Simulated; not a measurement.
# NaSrH3 (model cell, started as cubic perovskite with Sr in the octahedra): following an unstable mode

Which phase does NaSrH3 (model cell, started as cubic perovskite with Sr in the octahedra) fall into along its unstable mode, and how much energy does it gain?

Main program and level: unnamed code; DFT PBEsol, scalar-relativistic, plane waves, PAW; PAW set soft_1.

The structure was built from a prototype and need not be the compound's stable phase.

### Step 1. Starting point

Symmetry: Pm-3m, No. 221, cubic system. Conventional cell: a = 4.642 Å, b = 4.642 Å, c = 4.642 Å, α = 90.00°, β = 90.00°, γ = 90.00°. Na has 12 H at 3.28 Å nearest. Nearest to Sr lie 6 H at 2.32 Å. H has 2 Sr at 2.32 Å nearest. Farther neighbours are not listed.

Coordinates:

```cif
data_structure
_symmetry_space_group_name_H-M 'P 1'
_symmetry_Int_Tables_number 1
_cell_length_a 4.6424
_cell_length_b 4.6424
_cell_length_c 4.6424
_cell_angle_alpha 90.000
_cell_angle_beta 90.000
_cell_angle_gamma 90.000
_cell_volume 100.05
loop_
_atom_site_label
_atom_site_type_symbol
_atom_site_fract_x
_atom_site_fract_y
_atom_site_fract_z
_atom_site_occupancy
Na1 Na 0.00000 0.00000 0.00000 1
Sr2 Sr 0.50000 0.50000 0.50000 1
H3 H 0.50000 0.50000 0.00000 1
H4 H 0.50000 0.00000 0.50000 1
H5 H 0.00000 0.50000 0.50000 1
```

### Step 2. Phonons on a q mesh

The cell comes from relaxations at this level that are not shown. Stability and thermal properties need the whole zone. Linear response on a 4×4×4 q mesh gives force constants as far as a supercell of that size would, and the tensors from the zone-centre run are typed in so that the long-range dipole term is interpolated apart.

File input.yaml:

```yaml
crystal:
  lattice:
    - [4.6424375156, 0.0, 0.0]
    - [0.0, 4.6424375156, 0.0]
    - [0.0, 0.0, 4.6424375156]
  atoms:
    - { symbol: Na, position: [0.0, 0.0, 0.0] }
    - { symbol: Sr, position: [0.5, 0.5, 0.5] }
    - { symbol: H, position: [0.5, 0.5, 0.0] }
    - { symbol: H, position: [0.5, 0.0, 0.5] }
    - { symbol: H, position: [0.0, 0.5, 0.5] }
kpoints:
  mp_grid: { grid: [8, 8, 8] }
hamiltonian:
  xc: pbesol
  pseudopotentials: { kind: paw, paw: { folder: soft_1 }, xc_functional: pbe }
scf:
  occupations: { method: fixed }
output:
  eigenvalues: true
phonons:
  method: dfpt
  qmesh: [4, 4, 4]
  temperatures: { t_max: 1000, t_step: 50 }
  qpath:
    path:
      - [[0.0, 0.0, 0.0], [0.0, 0.5, 0.0], [0.5, 0.5, 0.0], [0.0, 0.0, 0.0], [0.5, 0.5, 0.5], [0.0, 0.5, 0.0]]
      - [[0.5, 0.5, 0.5], [0.5, 0.5, 0.0]]
    npoints: 10
  non_analytic_term:
    high_frequency_dielectric_tensor: [[3.5554, 0.0, 0.0], [0.0, 3.5554, 0.0], [0.0, 0.0, 3.5554]]
    born_effective_charges:
      - { species: Na, tensor: [[1.3275, 0.0, 0.0], [0.0, 1.3275, 0.0], [0.0, 0.0, 1.3275]] }
      - { species: Sr, tensor: [[1.6354, 0.0, 0.0], [0.0, 1.6354, 0.0], [0.0, 0.0, 1.6354]] }
      - { species: H, tensor: [[-0.9645, 0.0, 0.0], [0.0, -0.9645, 0.0], [0.0, 0.0, -1.0338]] }
      - { species: H, tensor: [[-0.9645, 0.0, 0.0], [0.0, -1.0338, 0.0], [0.0, 0.0, -0.9645]] }
      - { species: H, tensor: [[-1.0338, 0.0, 0.0], [0.0, -0.9645, 0.0], [0.0, 0.0, -0.9645]] }
    source: "zone-centre run at this cell"
```

Started as:

```console
dft run input.yaml --threads 4 --pin off --max-ram 16384MiB --backend cpu --events-out ev --progress --plain --runs-dir out
```

Numbers of over 12 decimals in the logs are rounded to 6 here.

Log:

```text
Engine: dft, aarch64-unknown-linux-gnu
Pseudopotentials: kind: paw
Pseudopotential: Na, paw, valence charge 9, recommended cutoff 420 eV (normal), soft_1/Na.paw
Pseudopotential: Sr, paw, valence charge 10, recommended cutoff 420 eV (normal), soft_1/Sr.paw
Pseudopotential: H, paw, valence charge 1, recommended cutoff 420 eV (normal), soft_1/H.paw
Functional definition: PBEsol
  exchange = pbesol_x
  correlation = pbesol_c
Crystal: 5 atoms, lattice volume = 100.055 Å³
Basis set: ecut = 420 eV, 1935 PW (Γ), exchange–correlation on 64×64×64 points (8 copies of the dense FFT grid, shifted against one another)
Bands: 16, of which v1, the nominal top of the filled ones, is band 11 counted from 1 (10 counted from 0)
Symmetry: 48 space group operations
k-points: 35 of 512
Non-local potential: Na, projectors of the file, l = 0: 3, l = 1: 2, l = 2: 1
Non-local potential: Sr, projectors of the file, l = 0: 3, l = 1: 2, l = 2: 2
Non-local potential: H, projectors of the file, l = 0: 2, l = 1: 1
PAW form: soft (Blöchl's): semilocal exchange-correlation on the pseudo side does not see the compensation charge
PAW frozen core: Na, regenerated for the run's functional, and the local potential with it (the file was generated under x = pbe(κ = 0.804, μ = 0.219515), c = pbe(β = 0.066725))
PAW frozen core: Sr, regenerated for the run's functional, and the local potential with it (the file was generated under x = pbe(κ = 0.804, μ = 0.219515), c = pbe(β = 0.066725))
PAW one-centre angular grid: Na, 110 points (default); XC on 64 Gauss nodes
PAW one-centre angular grid: Sr, 110 points (default); XC on 64 Gauss nodes
PAW one-centre angular grid: H, 110 points (default); XC on 64 Gauss nodes
Initial density: superposition of atomic densities (chi_scale 0.1, normalization cell, long waves kept (reshape's long-wave potential 0.00 eV rms))
Initial wavefunctions: pseudopotential atomic-orbital guess
Functional: x = pbesol(κ = 0.804, μ = 0.123457), c = pbesol(β = 0.046)
SCF iter   1: F=—  HF=-5017.248579 eV  |F-HF|=—  |Δ(HF+E_count)|=         —  Δρ=5.20e-2  dr2=3.94e0  ethr=3.10e-3  ⟨swp⟩=5.8  Hψ=2924  notcnv=0  defer=58
preconditioner: auto → Resta (q_TF=auto, 2.120 Å⁻¹)  ε∞=2.7  [insulator: Δε(μ)=3.233 eV  Ē_g=6.949 eV  n_scr=18 (ndim 8)  ℏωp=9.1 eV  f_vac=0.000  ε∞_Penn≈2.7]
SCF iter   2: F=—  HF=-5016.095655 eV  |F-HF|=—  |Δ(HF+E_count)|=    1.15e0  Δρ=2.07e-2  dr2=9.33e-1  ethr=3.10e-3  ⟨swp⟩=2.5  Hψ=1070  notcnv=0  defer=89
SCF iter   3: F=—  HF=-5015.777426 eV  |F-HF|=—  |Δ(HF+E_count)|=   3.18e-1  Δρ=4.64e-3  dr2=3.13e-2  ethr=3.10e-3  ⟨swp⟩=2.9  Hψ=796  notcnv=0  defer=87
SCF iter   4: F=—  HF=-5015.772262 eV  |F-HF|=—  |Δ(HF+E_count)|=   5.16e-3  Δρ=1.90e-3  dr2=2.47e-3  ethr=1.42e-4  ⟨swp⟩=3.1  Hψ=1075  notcnv=0  defer=92
SCF iter   5: F=—  HF=-5015.771252 eV  |F-HF|=—  |Δ(HF+E_count)|=   1.01e-3  Δρ=3.04e-4  dr2=1.23e-4  ethr=1.12e-5  ⟨swp⟩=2.5  Hψ=1025  notcnv=0  defer=94
SCF iter   6: F=—  HF=-5015.771290 eV  |F-HF|=—  |Δ(HF+E_count)|=   3.82e-5  Δρ=7.41e-5  dr2=7.97e-6  ethr=5.61e-7  ⟨swp⟩=2.8  Hψ=898  notcnv=0  defer=91
SCF iter   7: F=—  HF=-5015.771300 eV  |F-HF|=—  |Δ(HF+E_count)|=   1.05e-5  Δρ=6.78e-6  dr2=5.64e-8  ethr=3.62e-8  ⟨swp⟩=2.0  Hψ=639  notcnv=0  defer=89
SCF iter   8: F=—  HF=-5015.771297 eV  |F-HF|=—  |Δ(HF+E_count)|=   3.26e-6  Δρ=1.95e-6  dr2=4.57e-9  ethr=2.56e-10  ⟨swp⟩=2.1  Hψ=920  notcnv=0  defer=71
SCF iter   9: F=—  HF=-5015.771297 eV  |F-HF|=—  |Δ(HF+E_count)|=   2.27e-9  Δρ=1.76e-7  dr2=4.30e-11  ethr=2.08e-11  ⟨swp⟩=2.0  Hψ=633  notcnv=0  defer=72
SCF iter  10: F=-5015.771297 eV  HF=-5015.771297 eV  |F-HF|=9.09e-13  |Δ(HF+E_count)|=  7.55e-11  Δρ=4.25e-8  dr2=1.22e-12  ethr=1.00e-12  ⟨swp⟩=15.1  Hψ=4474  notcnv=0
SCF 1 converged in 10 iterations: F = -5015.771297 eV  dr2 = 1.22e-12
  greatest PAW one-centre occupation: 0.999 electrons in one spin orbital (limit 2), on the Na atom at site 0 (counted from 0), in its partial waves of l = 0
NSCF: frozen V_eff on 35 k-points
NSCF: frozen V_eff on 125 k-points
DFPT response loops at q = (0, 0, 0) (fractional): preconditioner auto → none (the input reference at scf.mixing.eps_inf says where Resta's filter doesn't serve); β = 0.50; Broyden in place of MSR1
NSCF: frozen V_eff on 400 k-points
DFPT response loops at q = (0, 0, 0.25) (fractional): preconditioner auto → Resta (q_TF=auto, 2.120 Å⁻¹)  ε∞=5.8 (no band partly filled); β = 1.00, the filter's whole step (`scf.mixing.beta` (0.50) is not read by the response loops at its default; to damp them type it under 1.00, their step now; it binds the ground state too); Broyden in place of MSR1
NSCF: frozen V_eff on 250 k-points
DFPT response loops at q = (0, 0, -0.5) (fractional): mixed as the last ones told, above
NSCF: frozen V_eff on 640 k-points
DFPT response loops at q = (0, 0.25, 0.25) (fractional): mixed as the last ones told, above
NSCF: frozen V_eff on 400 k-points
DFPT response loops at q = (0, 0.25, -0.5) (fractional): mixed as the last ones told, above
NSCF: frozen V_eff on 250 k-points
DFPT response loops at q = (0, -0.5, -0.5) (fractional): mixed as the last ones told, above
NSCF: frozen V_eff on 1024 k-points
DFPT response loops at q = (0.25, 0.25, 0.25) (fractional): mixed as the last ones told, above
NSCF: frozen V_eff on 640 k-points
DFPT response loops at q = (0.25, 0.25, -0.5) (fractional): mixed as the last ones told, above
NSCF: frozen V_eff on 400 k-points
DFPT response loops at q = (0.25, -0.5, -0.5) (fractional): mixed as the last ones told, above
NSCF: frozen V_eff on 250 k-points
DFPT response loops at q = (-0.5, -0.5, -0.5) (fractional): mixed as the last ones told, above
SCF converged after 10 iterations
Free energy (F): -5015.771297 eV
Harris-Foulkes:  -5015.771297 eV  (|F-HF|=9.09e-13)
Internal energy: -5015.771297 eV  (E = F + TS)
E sigma→0 (E₀):  -5015.771297 eV
Fermi energy:    1.133155 eV
--- Per-component energies (eV) ---
  E_band       = -382.865973
  E_kinetic    = 384.817757
  E_local      = -2412.431779  (includes V_loc(G=0)·N_el)
  E_nonlocal   = 514.796102
  E_hartree    = 754.030520
  E_xc         = -235.424657
  E_vxc        = -235.287476  (∫ρ·V_xc dr)
  E_paw        = -2925.095867  (= ΣΔE_a)
  E_vpaw       = -142.818838  (= ΣTr[D̂ρ^β])
  E_aug_tail   = -0.002774  (compensation charges beyond the density's cutoff)
  E_ewald      = -1096.649640
  E_core_change = 0.189042  (= ΣΔE_core)
  E_smearing   = -0.000000  (= −TS)
  E_closure    = -0.000000  (closes the sum)
  Σ components = -5015.771297   (vs F -5015.771297, Δ=0.00e0)
--- Band table (eV; the first three rows and the last of 35) ---
  k-point 0: bands = [... 7 lower, -13.7605, -2.0023, 0.2216, 0.2216, 6.6682, 7.1563, 7.1563, 7.1563, ... 1 higher]
  k-point 1: bands = [... 7 lower, -13.7598, -1.8929, 0.2421, 0.2632, 5.9778, 6.8949, 6.8949, 7.7622, ... 1 higher]
  k-point 2: bands = [... 7 lower, -13.7582, -1.6033, 0.2929, 0.3325, 5.3445, 6.5038, 6.5038, 8.0250, ... 1 higher]
  k-point 34: bands = [... 7 lower, -13.8574, 1.1332, 1.1332, 1.1332, 3.8933, 3.8933, 3.8933, 5.9331, ... 1 higher]
--- Phonons (Γ-DFPT): 4 representative perturbations + reference (Σ response iterations 14) ---
  ASR residual: 9.547e-5 → 0.000e0 eV/Å²; symmetrization residual: 7.060e-7 eV/Å²
  ASR residual per site (eV/Å²): 7.95e-5 9.55e-5 6.30e-6 6.30e-6 6.30e-6
  Γ frequencies (cm⁻¹): -346.45 -346.45 -346.45 -277.51 -277.51 -277.51 0.00 0.00 0.00 187.00 187.00 187.00 1232.77 1232.77 1232.77
--- Phonons (arbitrary-q DFPT): 10 irreducible q on the 4×4×4 mesh ---
  q = [0.0000, 0.0000, 0.0000] (star 1, of the zone-centre solve; hermiticity 2.21e-7, symmetrization 8.28e-13): -346.45 -346.45 -346.45 -277.51 -277.51 -277.51 -0.00 0.00 0.00 187.00 187.00 187.00 1232.77 1232.77 1232.77
  q = [0.0000, 0.0000, 0.2500] (star 6, 9 solved perturbations in 1560 linear systems a pass and spin channel, the states on 200 of 512 k-point pairs; hermiticity 1.34e-7, symmetrization 1.20e-13): -320.91 -320.91 -276.87 -251.22 -251.22 40.95 40.95 80.44 101.59 169.83 169.83 473.25 1232.38 1232.38 1308.97
  q = [0.0000, 0.0000, -0.5000] (star 3, 9 solved perturbations in 975 linear systems a pass and spin channel, the states on 125 of 512 k-point pairs; hermiticity 5.10e-7, symmetrization 2.55e-7): -312.50 -312.50 -208.25 -208.25 -195.44 79.23 79.23 104.44 116.30 150.00 150.00 490.96 1231.97 1231.97 1322.65
  q = [0.0000, 0.2500, 0.2500] (star 12, 9 solved perturbations in 2460 linear systems a pass and spin channel, the states on 320 of 512 k-point pairs; hermiticity 2.50e-7, symmetrization 6.12e-13): -401.54 -267.29 -239.08 -234.12 -183.24 43.21 81.84 94.28 147.38 184.98 252.41 489.94 1232.00 1245.59 1316.61
  q = [0.0000, 0.2500, -0.5000] (star 12, 15 solved perturbations on 200 of 512 k-point pairs; hermiticity 2.58e-7, symmetrization 6.56e-9): -422.45 -244.18 -232.32 -191.61 -170.98 75.98 89.92 111.87 115.59 244.46 296.80 507.73 1231.62 1249.35 1328.95
  q = [0.0000, -0.5000, -0.5000] (star 3, 9 solved perturbations in 975 linear systems a pass and spin channel, the states on 125 of 512 k-point pairs; hermiticity 3.58e-7, symmetrization 2.62e-8): -487.30 -204.01 -204.01 -158.99 -158.99 -46.98 68.64 117.31 117.31 327.89 327.89 525.52 1231.25 1259.25 1339.06
  q = [0.2500, 0.2500, 0.2500] (star 8, 4 solved perturbations in 1376 linear systems a pass and spin channel, the states on 512 of 512 k-point pairs; hermiticity 1.64e-7, symmetrization 1.84e-12): -422.99 -381.66 -381.66 -134.03 -134.03 -37.65 109.01 114.67 114.67 362.35 362.35 493.70 1245.05 1245.05 1323.95
  q = [0.2500, 0.2500, -0.5000] (star 12, 9 solved perturbations in 2460 linear systems a pass and spin channel, the states on 320 of 512 k-point pairs; hermiticity 1.57e-7, symmetrization 5.13e-9): -440.37 -398.35 -398.31 -140.95 -125.73 -66.68 109.63 118.02 146.30 394.36 424.06 508.20 1244.52 1251.23 1335.28
  q = [0.2500, -0.5000, -0.5000] (star 6, 9 solved perturbations in 1560 linear systems a pass and spin channel, the states on 200 of 512 k-point pairs; hermiticity 3.35e-7, symmetrization 9.99e-8): -490.43 -422.97 -422.97 -132.62 -132.62 -96.51 115.33 144.98 144.98 459.44 459.44 520.19 1246.59 1258.74 1344.92
  q = [-0.5000, -0.5000, -0.5000] (star 1, 4 solved perturbations in 350 linear systems a pass and spin channel, the states on 125 of 512 k-point pairs; hermiticity 5.29e-8, symmetrization 1.34e-9): -493.55 -493.55 -493.55 -129.44 -129.44 -129.44 145.79 145.79 145.79 515.21 515.21 515.21 1258.22 1258.22 1353.56
  sum rule: each row above includes the acoustic sum rule's correction from the zone centre's row sums; it moved no ω² by more than (1.30 cm⁻¹)²
  mesh force constants: q→R imaginary residual 8.99e-19; ASR residual 9.547e-5 → 0.000e0 eV/Å²; symmetrization residual 4.441e-15 eV/Å²
  interpolated dispersion: 63 rows × 15 modes
  density of states and harmonic sums: on the 16×16×16 q-mesh, interpolated from the force constants of a 4×4×4 supercell (with the dipole–dipole term of supplied tensors)
  largest difference from the sums on the solved wave vectors: F 4.04e-2 eV, S 5.40e-5 and C_V 1.36e-5 eV/K
  zero-point energy: 0.327968 eV/cell   skipped modes (ω ≤ 0): 892, of them read as no rigid motion or as one in doubt: 889 (5.374e0 modes/cell left out, lowest -493.55 cm⁻¹)   left out of the sums: 3.58e-1 of the cell's modes: C_V's classical limit lies that fraction below 3 k_B per atom; for a crystal, a wire or a layer, F and S can be off by more, and a phonons.interpolated_qmesh denser along its periods is the remedy for the sampling
```

Wall time 5.3 min (4 threads of Arm Neoverse V2, shared host); peak memory 1.7 GiB; 21 min of CPU time.

Numbers from this step:

| Quantity | Value |
| --- | --- |
| gap on the k-mesh | 1.810 eV |
| volume per atom | 20.01 Å³ |
| sum-rule residual before enforcement | 9.55e-5 eV/Å² |
| lowest frequency on the path | -493.5 cm⁻¹ |
| point group | m-3m |
| highest frequency on the path or at a solved wavevector | 1354 cm⁻¹ |
| highest optical mode at the zone centre (no LO-TO term) | 1233 cm⁻¹ |
| lowest optical zone-centre mode | -346.4 cm⁻¹ |
| lowest mode on the q mesh (acoustic modes at Γ apart) | -493.6 cm⁻¹ |

Frequencies (cm⁻¹) solved at each irreducible wavevector; negative means imaginary. Frequencies by wavevector, by row:

```csv
q in reciprocal lattice units,star,mode 1,mode 2,mode 3,mode 4,mode 13,mode 14,mode 15
0 0 0,1,-346.4,-346.4,-346.4,-277.5,1233,1233,1233
0 0 0.25,6,-320.9,-320.9,-276.9,-251.2,1232,1232,1309
0 0 -0.5,3,-312.5,-312.5,-208.2,-208.2,1232,1232,1323
0 0.25 0.25,12,-401.5,-267.3,-239.1,-234.1,1232,1246,1317
0 0.25 -0.5,12,-422.4,-244.2,-232.3,-191.6,1232,1249,1329
0 -0.5 -0.5,3,-487.3,-204,-204,-159,1231,1259,1339
0.25 0.25 0.25,8,-423,-381.7,-381.7,-134,1245,1245,1324
0.25 0.25 -0.5,12,-440.4,-398.4,-398.3,-140.9,1244,1251,1335
0.25 -0.5 -0.5,6,-490.4,-423,-423,-132.6,1247,1259,1345
-0.5 -0.5 -0.5,1,-493.6,-493.6,-493.6,-129.4,1258,1258,1354
```

Interpolated from a 4×4×4 q mesh, with the LO-TO term (at Γ the limit along the path; where Γ stands inside the path, tables give the limit on arrival). Phonon branches along the path, in cm⁻¹:

| point | branch 1 | branch 2 | branch 3 | branch 4 | branch 12 | branch 13 | branch 14 | branch 15 |
| --- | --- | --- | --- | --- | --- | --- | --- | --- |
| Γ | -346 | -346 | -346 | -278 | 455 | 1233 | 1233 | 1296 |
| halfway | -321 | -321 | -277 | -251 | 473 | 1232 | 1232 | 1309 |
| X | -312 | -312 | -208 | -208 | 491 | 1232 | 1232 | 1323 |
| halfway | -422 | -244 | -232 | -192 | 508 | 1232 | 1249 | 1329 |
| M | -487 | -204 | -204 | -159 | 526 | 1231 | 1259 | 1339 |
| halfway | -402 | -267 | -239 | -234 | 490 | 1232 | 1246 | 1317 |
| Γ | -346 | -346 | -346 | -278 | 455 | 1233 | 1233 | 1296 |
| halfway | -423 | -382 | -382 | -134 | 494 | 1245 | 1245 | 1324 |
| R | -494 | -494 | -494 | -129 | 515 | 1258 | 1258 | 1354 |
| halfway | -440 | -398 | -398 | -141 | 508 | 1244 | 1251 | 1335 |
| X | -312 | -312 | -208 | -208 | 491 | 1232 | 1232 | 1323 |
| jump to R | -494 | -494 | -494 | -129 | 515 | 1258 | 1258 | 1354 |
| halfway | -490 | -423 | -423 | -133 | 520 | 1247 | 1259 | 1345 |
| M | -487 | -204 | -204 | -159 | 526 | 1231 | 1259 | 1339 |

Symmetry leaves 10 wavevectors to solve. The lowest mode among them, the acoustic zeros apart, lies at q = (-0.5, -0.5, -0.5) and is imaginary, 493.6i cm⁻¹, so the energy falls along it.

### Step 3. The mode frozen in, largest atomic shift 0 Å

The mode followed lies at q = (0.25, -0.5, -0.5) with frequency 490.4i cm⁻¹, one of the unstable modes though not the softest. At small amplitude the distorted cell has space group no. 140 by a symmetry search on the positions. The undistorted cell that holds it gives the zero of energy on the same k mesh.

System of this step: NaSrH3 (model cell, started as cubic perovskite with Sr in the octahedra). The structure is cubic, space group Pm-3m (No. 221). The conventional cell has a = 4.642 Å, b = 4.642 Å, c = 4.642 Å, α = 90.00°, β = 90.00°, γ = 90.00°. Na has 12 H at 3.28 Å nearest. Nearest to Sr lie 6 H at 2.32 Å. Nearest to H lie 2 Sr at 2.32 Å. Nearest to H lie 2 Sr at 2.32 Å. Farther neighbours are not listed.

File input.yaml:

```yaml
crystal:
  lattice:
    - [0.0, -4.6424375156, -4.6424375156]
    - [0.0, -4.6424375156, 4.6424375156]
    - [-9.2848750312, -4.6424375156, 0.0]
  atoms:
    - { symbol: Na, position: [0.0, 0.0, 0.0] }
    - { symbol: Na, position: [0.5, 0.5, 0.0] }
    - { symbol: Na, position: [0.75, 0.75, 0.5] }
    - { symbol: Na, position: [0.25, 0.25, 0.5] }
    - { symbol: Sr, position: [0.375, 0.875, 0.25] }
    - { symbol: Sr, position: [0.875, 0.375, 0.25] }
    - { symbol: Sr, position: [0.125, 0.625, 0.75] }
    - { symbol: Sr, position: [0.625, 0.125, 0.75] }
    - { symbol: H, position: [0.125, 0.125, 0.25] }
    - { symbol: H, position: [0.625, 0.625, 0.25] }
    - { symbol: H, position: [0.875, 0.875, 0.75] }
    - { symbol: H, position: [0.375, 0.375, 0.75] }
    - { symbol: H, position: [0.125, 0.625, 0.25] }
    - { symbol: H, position: [0.625, 0.125, 0.25] }
    - { symbol: H, position: [0.875, 0.375, 0.75] }
    - { symbol: H, position: [0.375, 0.875, 0.75] }
    - { symbol: H, position: [0.25, 0.75, 0.5] }
    - { symbol: H, position: [0.75, 0.25, 0.5] }
    - { symbol: H, position: [0.0, 0.5, 1.0] }
    - { symbol: H, position: [0.5, 0.0, 1.0] }
kpoints:
  mp_grid: { grid: [4, 4, 4] }
hamiltonian:
  xc: pbesol
  pseudopotentials: { kind: paw, paw: { folder: soft_1 }, xc_functional: pbe }
scf:
  occupations: { method: gaussian, width: 0.02 }
output:
  forces: true
  stress: true
  eigenvalues: true
```

Log:

```text
[...]
Crystal: 20 atoms, lattice volume = 400.219 Å³
Basis set: ecut = 420 eV, 7815 PW (Γ), exchange–correlation on 90×90×144 points (8 copies of the dense FFT grid, shifted against one another)
Bands: 64, of which v1, the nominal top of the filled ones, is band 44 counted from 1 (43 counted from 0)
Symmetry: 64 space group operations
[...]
k-points: 13 of 64
[...]
k-point 0: bands = [... 40 lower, 0.9434, 0.9434, 0.9434, 0.9434, 3.3040, 3.3040, 4.7347, 4.7347, ... 5 higher]
  k-point 1: bands = [... 40 lower, 0.8356, 0.8804, 1.0717, 1.0717, 3.0369, 3.6734, 4.1188, 4.1188, ... 5 higher]
  k-point 2: bands = [... 40 lower, 0.7955, 1.1332, 1.1335, 1.1335, 2.9430, 3.8933, 3.8933, 3.8934, ... 5 higher]
  k-point 12: bands = [... 40 lower, 0.6878, 0.6878, 0.7146, 0.7146, 3.2058, 3.2058, 4.6845, 4.6845, ... 5 higher]
[key lines of the parts left out:]
SCF converged after 8 iterations
Free energy (F): -20063.084640 eV
Fermi energy:    2.038205 eV
P = ⅓ Tr σ = -0.0054 GPa (-0.054 kbar)
```

Run time: 4.4 s. Hardware: 4 threads; peak memory 0.93 GiB.

Numbers from this step:

- pressure: -0.005419 GPa
- energy from the undistorted cell: 0 meV/atom

At this level the gap is 1.81 eV on the k-mesh of the self-consistent run, which can miss the band edges.

[end of part 1 of 3]

[Logs are printed without paths, hosts, clocks, repeated set-up lines and the standing remarks that a program may print on its own settings, such as how far it seeks lower states.]

[Hosts, paths, dates, database ids (printed as entryN), source tags and the programs' standing remarks are cut or masked in the printed files.]
